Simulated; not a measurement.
# Li2SbCN (built on the sites of a database entry of Li2CN2): a soft mode frozen in

Aim: this structure of Li2SbCN (built on the sites of a database entry of Li2CN2) is to be tested for unstable modes, and one is followed downhill.

Calculated with an electronic-structure code; DFT PBEsol, scalar-relativistic, plane waves, norm-conserving pseudopotentials.

Report form: the programs' logs are mostly left out.

The structure was built from a prototype and need not be the compound's stable phase.

## (1) The structure

Symmetry: I4mm, No. 107, tetragonal system. Conventional cell: a = 5.041 Å, b = 5.041 Å, c = 9.828 Å, α = 90.00°, β = 90.00°, γ = 90.00°. Nearest to Li lie 2 N at 2.64 Å and 2 Sb at 2.68 Å. C has 1 N at 1.19 Å and 1 Sb at 2.05 Å nearest. Nearest to Sb lie 1 C at 2.05 Å. Nearest to N lie 1 C at 1.19 Å. Farther neighbours and most contacts between anions are not listed.

Coordinates:

```
Li C Sb N
1.0
    -2.52064    2.52064    4.91413
     2.52064   -2.52064    4.91413
     2.52064    2.52064   -4.91413
Li C Sb N
2 1 1 1
Direct
  0.76274 0.26274 0.50000
  0.26274 0.76274 0.50000
  0.96230 0.96230 0.00000
  0.17109 0.17109 0.00000
  0.84113 0.84113 0.00000
```

## (2) Zone-centre response

The cell comes from relaxations at this level that are not shown. The zone centre is the only wavevector solved here; it holds the modes that light can see, as far as symmetry allows. The response to a homogeneous field gives the Born charges and the dielectric tensor, and its change with displacement the Raman tensors.

File input.yaml:

```yaml
crystal:
  lattice:
    - [-2.5206446099, 2.5206446099, 4.9141274656]
    - [2.5206446099, -2.5206446099, 4.9141274656]
    - [2.5206446099, 2.5206446099, -4.9141274656]
  atoms:
    - { symbol: Li, position: [0.7627376927, 0.2627376927, 0.5] }
    - { symbol: Li, position: [0.2627376927, 0.7627376927, 0.5] }
    - { symbol: C, position: [-0.0377027011, -0.0377027011, 0.0] }
    - { symbol: Sb, position: [0.1710948237, 0.1710948237, 0.0] }
    - { symbol: "N", position: [0.8411324917, 0.8411324917, 0.0] }
kpoints:
  mp_grid: { grid: [8, 8, 8] }
hamiltonian:
  xc: pbesol
  pseudopotentials: { kind: nc }
scf:
  occupations: { method: fixed }
output:
  eigenvalues: true
phonons:
  method: dfpt
  dielectric: true
  rigid_motions: translations
  raman: true
```

The run is started by

```sh
> dft run input.yaml --threads 4 --pin off --max-ram 14336MiB --backend cpu --events-out ev --progress --plain --runs-dir out
```

Run time: 26 min. Hardware: 4 threads of Arm Neoverse V1, shared host; peak memory 11 GiB; 1.7 h of CPU time.

Numbers from this step:

* gap on the k-mesh: 1.853 eV
* volume per atom: 24.98 Å³
* sum-rule residual before enforcement: 3.04e-4 eV/Å²
* miss of the charge sum rule: 0.002632 e
* estimated error of the dielectric tensor: 0.01210
* estimated error of the Born charges: 0.01690 e
* point group: 4mm
* highest optical mode at the zone centre (no LO-TO term): 1959 cm⁻¹
* lowest optical zone-centre mode: -229.4 cm⁻¹
* mean high-frequency dielectric constant: 3.545
* largest Born charge (third of the trace): -1.570 e
* top of the zone-centre spectrum with the field: 1992 cm⁻¹

Without the LO-TO term. Patterns of degenerate modes are one choice out of their space. Modes at Γ, with each element's share of the kinetic energy (negative means imaginary):

| mode | frequency (cm⁻¹) | symmetry | Li % | C % | Sb % | N % |
| --- | --- | --- | --- | --- | --- | --- |
| 1 | -229.4 | E | 78 | 2 | 0 | 20 |
| 2 | -229.4 | E | 78 | 2 | 0 | 20 |
| 3 | 0.0 | acoustic | 9 | 7 | 75 | 9 |
| 4 | 0.0 | acoustic | 9 | 7 | 75 | 9 |
| 5 | 0.0 | acoustic | 9 | 7 | 75 | 9 |
| 6 | 82.5 | E | 17 | 19 | 20 | 45 |
| 7 | 82.5 | E | 17 | 19 | 20 | 45 |
| 8 | 193.6 | B1 | 100 | 0 | 0 | 0 |
| 9 | 210.3 | A1 | 91 | 0 | 9 | 0 |
| 10 | 355.1 | E | 8 | 68 | 0 | 24 |
| 11 | 355.1 | E | 8 | 68 | 0 | 24 |
| 12 | 446.2 | A1 | 1 | 35 | 15 | 48 |
| 13 | 446.5 | E | 89 | 4 | 5 | 2 |
| 14 | 446.5 | E | 89 | 4 | 5 | 2 |
| 15 | 1959.0 | A1 | 0 | 57 | 0 | 43 |

Displacements in mode 1 (-229.4 cm⁻¹), the largest set to 1:
```
Li1  0.00  0.01  0.00
Li2  0.00  1.00  0.00
C3   0.00 -0.12  0.00
Sb4  0.00  0.00  0.00
N5   0.00 -0.36  0.00
```

Displacements in mode 7 (82.5 cm⁻¹), the largest set to 1:
```
Li1 -0.01 -0.12  0.00
Li2  0.00  0.86  0.00
C3   0.00  0.70  0.00
Sb4  0.00 -0.23  0.00
N5  -0.01  1.00  0.00
```

Before it was imposed, the acoustic sum rule was missed by 3.0e-4 eV/Å² and the charge sum rule by 0.0026 e. Small misses are needed for a sound result but don't prove that mesh and cutoff are converged. The lowest optical mode is imaginary, 229.4i cm⁻¹, so the energy falls along it.

## (3) The mode frozen in, largest atomic shift 0 Å

The mode followed lies at Γ with frequency 229.4i cm⁻¹ and is 2-fold degenerate, the softest among the wavevectors solved. At small amplitude the distorted cell has space group no. 1 by a symmetry search on the positions. The undistorted cell that holds it gives the zero of energy on the same k mesh.

input.yaml, as its differences from that of step 2:

```diff
@@ -8,3 +8,3 @@
     - { symbol: Li, position: [0.2627376927, 0.7627376927, 0.5] }
-    - { symbol: C, position: [-0.0377027011, -0.0377027011, 0.0] }
+    - { symbol: C, position: [0.9622972989, 0.9622972989, 0.0] }
     - { symbol: Sb, position: [0.1710948237, 0.1710948237, 0.0] }
@@ -17,9 +17,6 @@
 scf:
-  occupations: { method: fixed }
+  occupations: { method: gaussian, width: 0.02 }
 output:
+  forces: true
+  stress: true
   eigenvalues: true
-phonons:
-  method: dfpt
-  dielectric: true
-  rigid_motions: translations
-  raman: true
```

Elapsed: 16 s, on 4 threads; peak memory 0.95 GiB.

Numbers from this step:

| Item | Value |
| --- | --- |
| pressure | 0.001179 GPa |
| energy from the undistorted cell | 0 meV/atom |

At this level the gap is 1.85 eV on the k-mesh of the self-consistent run, which can miss the band edges.

## (4) The mode frozen in, largest atomic shift 0.45 Å

The atoms are moved along the unstable eigenvector, the largest shift by 0.45 Å, with the cell fixed.

input.yaml, the sections that differ from step 3:

```yaml
crystal:
  lattice:
    - [-2.5206446099, 2.5206446099, 4.9141274656]
    - [2.5206446099, -2.5206446099, 4.9141274656]
    - [2.5206446099, 2.5206446099, -4.9141274656]
  atoms:
    - { symbol: Li, position: [0.7620282054, 0.1734776313, 0.4100304513] }
    - { symbol: Li, position: [0.181685214, 0.7619563609, 0.4181661895] }
    - { symbol: C, position: [0.9721082606, 0.9731017439, 0.0206154066] }
    - { symbol: Sb, position: [0.1714267493, 0.171460361, 0.0006974629] }
    - { symbol: "N", position: [0.8703445515, 0.8733026399, 0.061382208] }
# kpoints, hamiltonian, scf, output: as in step 3
```

It took 71 s on 4 threads; peak memory 2 GiB.

Numbers from this step:

```
pressure                         : -0.09264 GPa
gap on the k-mesh                : 1.847 eV
energy from the undistorted cell : -42.97 meV/atom
```

The energy, extrapolated to zero smearing, is -42.97 meV/atom against the undistorted cell.

The run ends at a pressure of -0.09 GPa, with forces up to 0.85 eV/Å.

## (5) Energy along the mode, all amplitudes (two of the runs are shown above)

An imaginary frequency means negative curvature, so the energy should fall and then rise again as anharmonic terms take over.

Numbers from this step:

| Property | Result |
| --- | --- |
| depth at the lowest point sampled | 42.97 meV/atom |
| largest atomic shift at that point | 0.45 Å |

Energy from the parent against largest atomic shift:

| largest atomic shift (Å) | energy from the parent (meV/atom) |
| --- | --- |
| 0.000 | 0 |
| 0.040 | -0.504 |
| 0.080 | -2.00 |
| 0.140 | -6.01 |
| 0.220 | -14.2 |
| 0.320 | -27.2 |
| 0.450 | -43.0 |
| 0.600 | -42.1 |

Displacement at unit largest shift by atom:

| atom | x (Å) | y (Å) | z (Å) | size |
| --- | --- | --- | --- | --- |
| Li1 | -1.00 | -0.01 | 0.00 | 1.00 |
| Li2 | -0.01 | -0.91 | 0.00 | 0.91 |
| C3 | 0.12 | 0.11 | 0.00 | 0.16 |
| Sb4 | 0.00 | 0.00 | 0.00 | 0.01 |
| N5 | 0.36 | 0.33 | 0.00 | 0.49 |

The lowest of the steps tried is at 0.45 Å, 43.0 meV/atom below the parent; the bottom of the well need not coincide with a step.

## (6) Relaxation from the frozen mode

Starting from the lowest point found, all atoms and the cell are let go, so that strain and other modes of the same symmetry can join in.

input.yaml, as its differences from that of step 4:

```diff
@@ -17,3 +17,3 @@
 scf:
-  occupations: { method: gaussian, width: 0.02 }
+  occupations: { method: fixed }
 output:
@@ -22 +22,10 @@
   eigenvalues: true
+  write_density: true
+  write_potential: true
+  elf: true
+  volumetric_format: npy
+relax:
+  adjacent_minimum: "off"
+  f_tol: 0.002
+  max_steps: 120
+  cell: { stress_tol: 0.03 }
```

Wall time 20 min (4 threads); peak memory 2.4 GiB; 81 min of CPU time.

Relaxation path:

| step | energy less that of the first step (eV) | largest force component (eV/Å) | pressure (GPa) | volume (Å³) |
| --- | --- | --- | --- | --- |
| 1 | 0.0000 | 0.8471 | -0.09 | 124.89 |
| 2 | -0.1043 | 0.6311 | -0.08 | 130.42 |
| 3 | -0.1824 | 0.5035 | -0.25 | 138.31 |
| 4 | -0.1692 | 2.0953 | -1.08 | 137.74 |
| 5 | -0.1929 | 0.0535 | -0.06 | 137.10 |
| 6 | -0.1970 | 0.0685 | 0.01 | 136.80 |
| 7 | -0.1974 | 0.0069 | 0.01 | 136.41 |
| 8 | -0.1974 | 0.0034 | 0.00 | 136.47 |
| 9 | -0.1974 | 0.0005 | 0.00 | 136.46 |
| 10* | -0.2000 | 0.0004 | 0.06 | 136.46 |
| 11 | -0.2001 | 0.0058 | 0.02 | 136.83 |
| 12 | -0.2001 | 0.0050 | 0.00 | 136.95 |
| 13 | -0.2001 | 0.0008 | 0.00 | 136.97 |
| 14* | -0.2001 | 0.0008 | 0.00 | 136.97 |

Relaxation steps marked * repeat the geometry before them on a plane-wave basis chosen anew for their cell, so energy and pressure can jump there. Relaxation step 4 was tried and not accepted.

| cell as run | before | after | change |
| --- | --- | --- | --- |
| a (Å) | 6.071 | 6.216 | +2.4 % |
| b (Å) | 6.071 | 6.216 | +2.4 % |
| c (Å) | 6.071 | 6.227 | +2.6 % |
| α (°) | 130.94 | 130.08 | -0.7 % |
| β (°) | 130.94 | 130.08 | -0.7 % |
| γ (°) | 71.91 | 73.88 | +2.7 % |
| volume (Å³/atom) | 24.98 | 27.39 | +9.7 % |

The atoms that moved most (Å, as changes of fractional coordinates times the final cell):

| atom | dx | dy | dz | length |
| --- | --- | --- | --- | --- |
| Li2 | -0.065 | -0.300 | -0.231 | 0.384 |
| N5 | 0.218 | 0.238 | 0.202 | 0.381 |
| Li1 | -0.261 | -0.061 | -0.232 | 0.354 |
| C3 | 0.151 | 0.161 | 0.153 | 0.269 |
| Sb4 | -0.043 | -0.038 | 0.108 | 0.122 |

Final coordinates:

```
Li C Sb N
1.0
    -2.66442    2.61841    4.96794
     2.61856   -2.66463    4.96813
     2.63240    2.63262   -4.99165
Li C Sb N
2 1 1 1
Direct
  0.72643 0.09999 0.34786
  0.10086 0.72558 0.34787
  0.01868 0.01782 0.08074
  0.17500 0.17415 0.98530
  0.93662 0.93575 0.14912
```

Numbers from this step:

| Property | Result |
| --- | --- |
| pressure | 4.49e-4 GPa |
| gap on the k-mesh | 2.262 eV |
| volume per atom | 27.39 Å³ |

Valence density in the ac plane of the conventional cell at fractional y = 0.041, with atoms of C and N within 0.2 Å of it. It is the smooth field of the valence electrons, not physical close to the nuclei.

Values in e/Å³, 24 rows by 15 columns, each cell a mean:
```
1.3 1.5 1.0 0.4 0.1 0.0 0.0 0.0 0.0 0.0 0.0 0.0 0.1 0.5 1.2
2.5 2.7 1.4 0.5 0.1 0.0 0.0 0.0 0.0 0.0 0.0 0.0 0.1 0.4 1.2
3.1 3.5 2.2 0.7 0.2 0.1 0.0 0.0 0.0 0.0 0.0 0.0 0.1 0.3 1.2
2.8 3.2 2.3 0.7 0.2 0.1 0.0 0.0 0.0 0.0 0.0 0.0 0.1 0.3 1.0
1.2 1.6 1.0 0.4 0.2 0.2 0.1 0.0 0.0 0.0 0.0 0.0 0.0 0.1 0.5
0.3 0.4 0.3 0.2 0.6 2.6 1.2 0.1 0.0 0.0 0.0 0.0 0.0 0.1 0.2
0.1 0.1 0.1 0.1 0.7 3.0 1.3 0.1 0.0 0.0 0.0 0.0 0.0 0.0 0.0
0.0 0.0 0.0 0.0 0.1 0.2 0.1 0.1 0.0 0.0 0.0 0.0 0.0 0.0 0.0
0.0 0.0 0.0 0.0 0.0 0.0 0.0 0.0 0.0 0.0 0.0 0.0 0.0 0.0 0.0
0.0 0.0 0.0 0.0 0.0 0.0 0.0 0.0 0.0 0.0 0.0 0.0 0.0 0.0 0.0
0.0 0.0 0.0 0.0 0.0 0.0 0.0 0.0 0.0 0.0 0.0 0.0 0.0 0.0 0.0
0.0 0.0 0.0 0.0 0.0 0.0 0.0 0.0 0.0 0.0 0.0 0.0 0.0 0.0 0.0
0.0 0.0 0.0 0.0 0.0 0.0 0.0 0.0 0.0 0.0 0.0 0.0 0.0 0.0 0.0
0.0 0.0 0.0 0.0 0.0 0.0 0.0 0.0 0.0 0.0 0.0 0.0 0.0 0.0 0.0
0.0 0.0 0.0 0.0 0.0 0.0 0.0 0.0 0.0 0.0 0.0 0.0 0.0 0.0 0.0
0.1 0.1 0.0 0.0 0.0 0.0 0.0 0.0 0.0 0.0 0.0 0.0 0.0 0.0 0.1
0.3 0.2 0.1 0.1 0.1 0.0 0.0 0.0 0.0 0.0 0.0 0.1 0.1 0.2 0.2
1.1 0.7 0.4 0.2 0.1 0.1 0.0 0.0 0.0 0.0 0.1 0.2 0.3 0.6 1.0
6.9 3.2 0.8 0.3 0.2 0.1 0.0 0.0 0.0 0.1 0.1 0.3 0.6 2.1 6.4
7.8 5.6 1.0 0.3 0.2 0.1 0.0 0.0 0.0 0.1 0.1 0.3 0.7 3.9 8.2
5.9 2.4 0.6 0.3 0.1 0.1 0.0 0.0 0.0 0.1 0.1 0.2 0.5 1.7 5.4
1.0 0.7 0.4 0.2 0.1 0.0 0.0 0.0 0.0 0.0 0.1 0.1 0.3 0.5 0.9
1.0 0.9 0.5 0.2 0.1 0.0 0.0 0.0 0.0 0.0 0.0 0.1 0.2 0.3 0.7
1.8 1.5 0.8 0.3 0.1 0.0 0.0 0.0 0.0 0.0 0.0 0.1 0.1 0.4 1.1
```
Columns run along a (5.3 Å), rows up along c (9.9 Å), edges of the conventional cell, whose origin can differ from the input's. Atoms in or near the plane, at fractional coordinates: C at (0.04, 0.98), N at (0.07, 0.86).

Electrostatic potential energy in the ac plane of the conventional cell at fractional y = 0.041, with atoms of C and N within 0.2 Å of it. With pseudopotentials it is smooth inside the atoms' cores, unlike the true potential.

Values in eV, 24 rows by 15 columns, each cell a mean:
```
-32 -32 -19   0   4   5   5   5   5   6   6   5   4  -4 -27
-29 -29 -12   1   4   5   5   5   5   5   6   5   4   0 -14
-30 -32 -24  -2   4   4   4   4   5   5   5   6   5   3  -8
-31 -32 -26  -3   2   2   2   3   4   5   5   6   6   4  -8
 -9 -14  -6   0  -2  -5  -4  -1   2   4   5   6   6   5   1
  4   3   2  -1 -11 -20 -15  -4   1   4   5   5   6   5   5
  5   4   2  -2 -12 -22 -16  -4   1   4   5   5   5   5   5
  5   4   3   0  -4  -7  -5   0   3   4   5   5   5   5   5
  5   4   4   3   2   1   2   3   4   5   6   6   5   5   5
  5   5   5   4   4   4   4   5   5   6   6   6   6   5   5
  5   5   5   5   5   5   5   5   6   6   6   6   6   5   5
  5   5   5   5   5   5   5   6   6   6   6   6   6   5   5
  5   5   5   5   5   5   5   5   5   6   6   6   5   5   5
  5   5   5   5   5   5   5   5   5   5   5   5   5   5   5
  5   5   5   5   5   5   5   4   5   5   5   5   5   5   5
  3   4   5   5   5   4   4   3   4   4   4   5   4   4   3
 -2   0   3   4   4   4   2   2   2   3   4   4   3   0  -2
-23 -14  -3   2   4   3   1   0   1   2   3   3  -1 -11 -22
 -2 -20 -15  -1   3   3   1   0   1   3   3   1 -10 -24  -4
  5  -8 -21  -2   3   4   3   2   3   4   4   0 -15 -16   5
 -8 -24 -14  -1   4   5   4   4   4   5   4   1  -9 -25 -10
-20 -13  -3   2   5   5   5   5   5   5   5   3  -1 -10 -19
-11  -8  -1   3   5   5   5   5   6   6   6   5   3   0  -6
-30 -29 -13   1   5   5   6   6   6   6   6   5   4  -2 -19
```
Columns run along a (5.3 Å; values clipped at the 3rd and 97th percentile), rows up along c (9.9 Å), edges of the conventional cell, whose origin can differ from the input's. Atoms in or near the plane, at fractional coordinates: C at (0.04, 0.98), N at (0.07, 0.86).

ELF in the ac plane of the conventional cell at fractional y = 0.041, with atoms of C and N within 0.2 Å of it. It is the smooth field of the valence electrons, not physical close to the nuclei.

Values, 24 rows by 15 columns, each cell a mean:
```
0.14 0.26 0.63 0.60 0.36 0.13 0.02 0.00 0.00 0.01 0.05 0.18 0.46 0.66 0.53
0.72 0.77 0.79 0.66 0.44 0.20 0.04 0.01 0.00 0.00 0.03 0.13 0.38 0.62 0.74
0.69 0.53 0.71 0.73 0.57 0.28 0.06 0.01 0.00 0.00 0.01 0.10 0.34 0.61 0.77
0.62 0.43 0.74 0.81 0.56 0.17 0.02 0.01 0.01 0.01 0.01 0.07 0.32 0.63 0.78
0.87 0.88 0.89 0.65 0.20 0.18 0.13 0.01 0.01 0.03 0.02 0.04 0.22 0.59 0.81
0.83 0.85 0.70 0.22 0.34 0.80 0.71 0.08 0.02 0.06 0.04 0.03 0.08 0.36 0.69
0.43 0.43 0.21 0.05 0.47 0.86 0.69 0.07 0.05 0.11 0.09 0.04 0.03 0.09 0.27
0.07 0.07 0.03 0.01 0.10 0.25 0.13 0.04 0.11 0.15 0.11 0.06 0.02 0.02 0.04
0.01 0.02 0.02 0.03 0.04 0.04 0.07 0.11 0.15 0.14 0.10 0.06 0.03 0.01 0.01
0.01 0.02 0.03 0.06 0.08 0.10 0.12 0.13 0.12 0.09 0.07 0.04 0.02 0.01 0.01
0.00 0.01 0.03 0.04 0.06 0.07 0.07 0.06 0.05 0.04 0.03 0.02 0.01 0.00 0.00
0.00 0.00 0.01 0.01 0.02 0.02 0.02 0.02 0.01 0.01 0.01 0.00 0.00 0.00 0.00
0.00 0.00 0.00 0.00 0.00 0.00 0.00 0.00 0.00 0.00 0.00 0.00 0.00 0.00 0.00
0.02 0.03 0.02 0.02 0.01 0.00 0.00 0.00 0.00 0.00 0.00 0.00 0.01 0.01 0.02
0.16 0.19 0.20 0.18 0.11 0.04 0.01 0.00 0.00 0.01 0.02 0.04 0.07 0.10 0.13
0.40 0.46 0.52 0.53 0.43 0.19 0.03 0.01 0.01 0.04 0.13 0.23 0.30 0.33 0.36
0.49 0.57 0.70 0.77 0.73 0.40 0.06 0.01 0.02 0.15 0.43 0.57 0.58 0.52 0.48
0.33 0.38 0.60 0.81 0.84 0.49 0.07 0.01 0.03 0.27 0.69 0.75 0.61 0.40 0.33
0.37 0.36 0.39 0.73 0.85 0.57 0.11 0.02 0.06 0.43 0.80 0.76 0.46 0.33 0.38
0.21 0.40 0.32 0.63 0.81 0.64 0.19 0.04 0.14 0.58 0.82 0.72 0.39 0.37 0.27
0.35 0.31 0.30 0.53 0.64 0.53 0.21 0.07 0.21 0.59 0.76 0.68 0.40 0.30 0.35
0.29 0.33 0.40 0.42 0.38 0.28 0.12 0.06 0.16 0.44 0.58 0.54 0.41 0.29 0.27
0.80 0.80 0.72 0.50 0.26 0.11 0.04 0.02 0.07 0.20 0.28 0.32 0.41 0.57 0.72
0.56 0.57 0.72 0.60 0.31 0.09 0.02 0.01 0.02 0.06 0.11 0.22 0.48 0.75 0.79
```
Columns run along a (5.3 Å), rows up along c (9.9 Å), edges of the conventional cell, whose origin can differ from the input's. Atoms in or near the plane, at fractional coordinates: C at (0.04, 0.98), N at (0.07, 0.86).

The distorted start has space group P1; the relaxation ends in Cm.

## (7) The new phase in its own primitive cell

The relaxed structure is symmetrised, reduced to its primitive cell and relaxed tightly, as its phonons need.

File input.yaml:

```yaml
crystal:
  lattice:
    - [3.6904495115, -3.7356524612, 0.0]
    - [3.6904495115, 3.7356524612, 0.0]
    - [-3.626097564, 0.0, 4.9677244968]
  atoms:
    - { symbol: Li, position: [0.2470165944, 0.621432249, 0.5214453704] }
    - { symbol: Li, position: [0.621432249, 0.2470165944, 0.5214453704] }
    - { symbol: C, position: [0.062055823, 0.062055823, 0.044233042] }
    - { symbol: Sb, position: [0.810297314, 0.810297314, 0.6361505266] }
    - { symbol: "N", position: [0.2125018541, 0.2125018541, 0.2767430851] }
kpoints:
  mp_grid: { grid: [6, 6, 6] }
hamiltonian:
  xc: pbesol
  pseudopotentials: { kind: nc }
scf:
  occupations: { method: fixed }
output:
  forces: true
  stress: true
  eigenvalues: true
relax:
  adjacent_minimum: "off"
  f_tol: 0.001
  max_steps: 60
  cell: { stress_tol: 0.01 }
```

Wall time 52 s (4 threads); peak memory 1.1 GiB.

Little changed from the start: no atom moved by 0.005 Å and no cell edge by 0.1 %.

This step gave:

- pressure: 4.34e-4 GPa
- gap on the k-mesh: 2.254 eV
- direct gap on mesh: 2.348 eV

The largest force component left is 0.83 meV/Å and the pressure is 0.000 GPa, within the tolerances set. The cell now holds 27.39 Å³/atom.

## (8) The phases reached

The phases reached along the modes that were followed are set side by side.

Energies are those of the first relaxation, on the mesh of the frozen mode; space group, volume and gap are those of the last relaxation. Phases, by row:

| mode frozen in | space group | energy from parent (meV/atom) | volume (Å³/atom) | gap on mesh (eV) | lowest zone-centre optical mode (cm⁻¹) | largest shift (Å) |
| --- | --- | --- | --- | --- | --- | --- |
| parent | I4mm | 0 | 24.98 | 1.853 | – | – |
| q = (0, 0, 0), 229i cm⁻¹ | Cm | -83 | 27.39 | 2.253 | – | 0.72 |
| q = (0, 0, 0), 229i cm⁻¹ | Cm | -83 | 27.39 | 2.254 | – | 0.719 |

## (9) Summary of results

| Quantity | Value |
| --- | --- |
| unstable mode of the parent | q = (0, 0, 0), 229i cm⁻¹ |
| depth at the lowest point sampled | 43.0 meV/atom |
| largest atomic shift at that point | 0.45 Å |
| space group reached (within 0.01 Å) | Cm |
| energy gained over the parent (first relaxation, on the mesh of the frozen mode) | 83.0 meV/atom |
| volume per atom, phase reached | 27.4 Å³ |
| gap on the k-mesh, phase reached | 2.25 eV |

**Reading.** Along this mode the structure falls into Cm, 83.0 meV/atom below the parent. At the parent's cell the well is 42.97 meV/atom deep on the steps tried, with its lowest point at a shift of 0.45 Å. Relaxing atoms and cell changes the gain by +40.02 meV/atom against the lowest step (energies at zero smearing). The modes of the phase reached were not computed on this path. Each path keeps the symmetry of its pattern, so a lower phase may lie along a pattern not tried. Spin-orbit coupling is left out, which can matter for the heavy elements here. The starting cell was built on a prototype and not taken from a measurement, so the phase need not exist.

[Logs are printed without paths, hosts, clocks, repeated set-up lines and the standing remarks that a program may print on its own settings, such as how far it seeks lower states.]

[Hosts, paths, dates, database ids (printed as entryN), source tags and the programs' standing remarks are cut or masked in the printed files.]
